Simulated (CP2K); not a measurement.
Consider 2-formylpyridine at its PBE geometry (Å).

```xyz
13

O     3.0439    0.3803   -0.9009
C     2.2751   -0.4868   -0.5029
C     0.8421   -0.2469   -0.1628
C     0.2722    1.0268   -0.2915
C    -1.0742    1.1874    0.0276
C    -1.7948    0.0709    0.4595
C    -1.1351   -1.1605    0.5601
N     0.1604   -1.3337    0.2607
H     2.5952   -1.5463   -0.3654
H     0.8951    1.8514   -0.6374
H    -1.5556    2.1612   -0.0586
H    -2.8509    0.1467    0.7167
H    -1.6735   -2.0505    0.8949
```

Method: CP2K XAS_TDP, all-electron GAPW, PBEh(45%), aug-cc-pVDZ, TDA, no relativity.

Where do the C K-edge lines lie, and how strong are they?

Leading lines: C2 281.29 eV, C3 281.45 eV, C4 280.91 eV, C5 281.17 eV, C6 281.03 eV and C7 281.75 eV. The leading line of an atom is its first one with 35 % of the strongest within 2.5 eV of its lowest line over the strength cut. 

The first six lines of each atom computed with a strength over 0.0015:

```tsv
atom	energy (eV)	states	strength, one atom
C2 (bonded to C, O and H)	281.29	1	0.0609
	285.86	1	0.0029
	286.47	1	0.0083
	286.98	1	0.0143
	287.55	1	0.0021
	288.29	1	0.0029
C3 (bonded to 2 C and N)	281.45	1	0.0383
	284.82	1	0.0215
	287.28	1	0.0017
	288.20	1	0.0068
	288.22	1	0.0049
	288.45	1	0.0022
C4 (bonded to 2 C and H)	280.91	1	0.0496
	282.56	1	0.0020
	284.96	1	0.0077
	285.81	1	0.0049
	286.44	1	0.0034
	286.49	1	0.0037
C5 (bonded to 2 C and H)	281.17	1	0.0537
	284.83	1	0.0123
	285.96	1	0.0032
	286.02	1	0.0020
	286.22	1	0.0017
	286.57	1	0.0039
C6 (bonded to 2 C and H)	281.03	1	0.0485
	284.62	1	0.0126
	285.46	1	0.0091
	286.00	1	0.0029
	286.89	1	0.0015
	287.40	1	0.0041
C7 (bonded to C, N and H)	281.75	1	0.0558
	285.41	1	0.0119
	286.22	1	0.0040
	286.43	1	0.0034
	287.04	1	0.0040
	287.12	1	0.0019
```

Lines are vertical, at one geometry, with no vibrational structure. Without a correction of the core level, line positions, and the gaps between valence and Rydberg lines, follow the share of exact exchange. At this level such K lines come out 3 to 6 eV under measured ones. These values hold no scalar relativity, about 0.1 eV for C 1s. Rydberg lines, and the discretised continuum above threshold, depend on the basis and the box.

Measured cost: 2.7 min on 2 threads of Arm Neoverse V1, shared host (CP2K, core-level spectrum, PBEh(45%), all-electron, C6H5NO, 13 atoms, basis aug-cc-pVDZ).

[Banner, clock and machine lines of the logs are left out without a mark of their own.]

[Logs are printed without paths, hosts, clocks, repeated set-up lines and the standing remarks that a program may print on its own settings, such as how far it seeks lower states.]

[Hosts, paths, dates, database ids (printed as entryN), source tags and the programs' standing remarks are cut or masked in the printed files.]
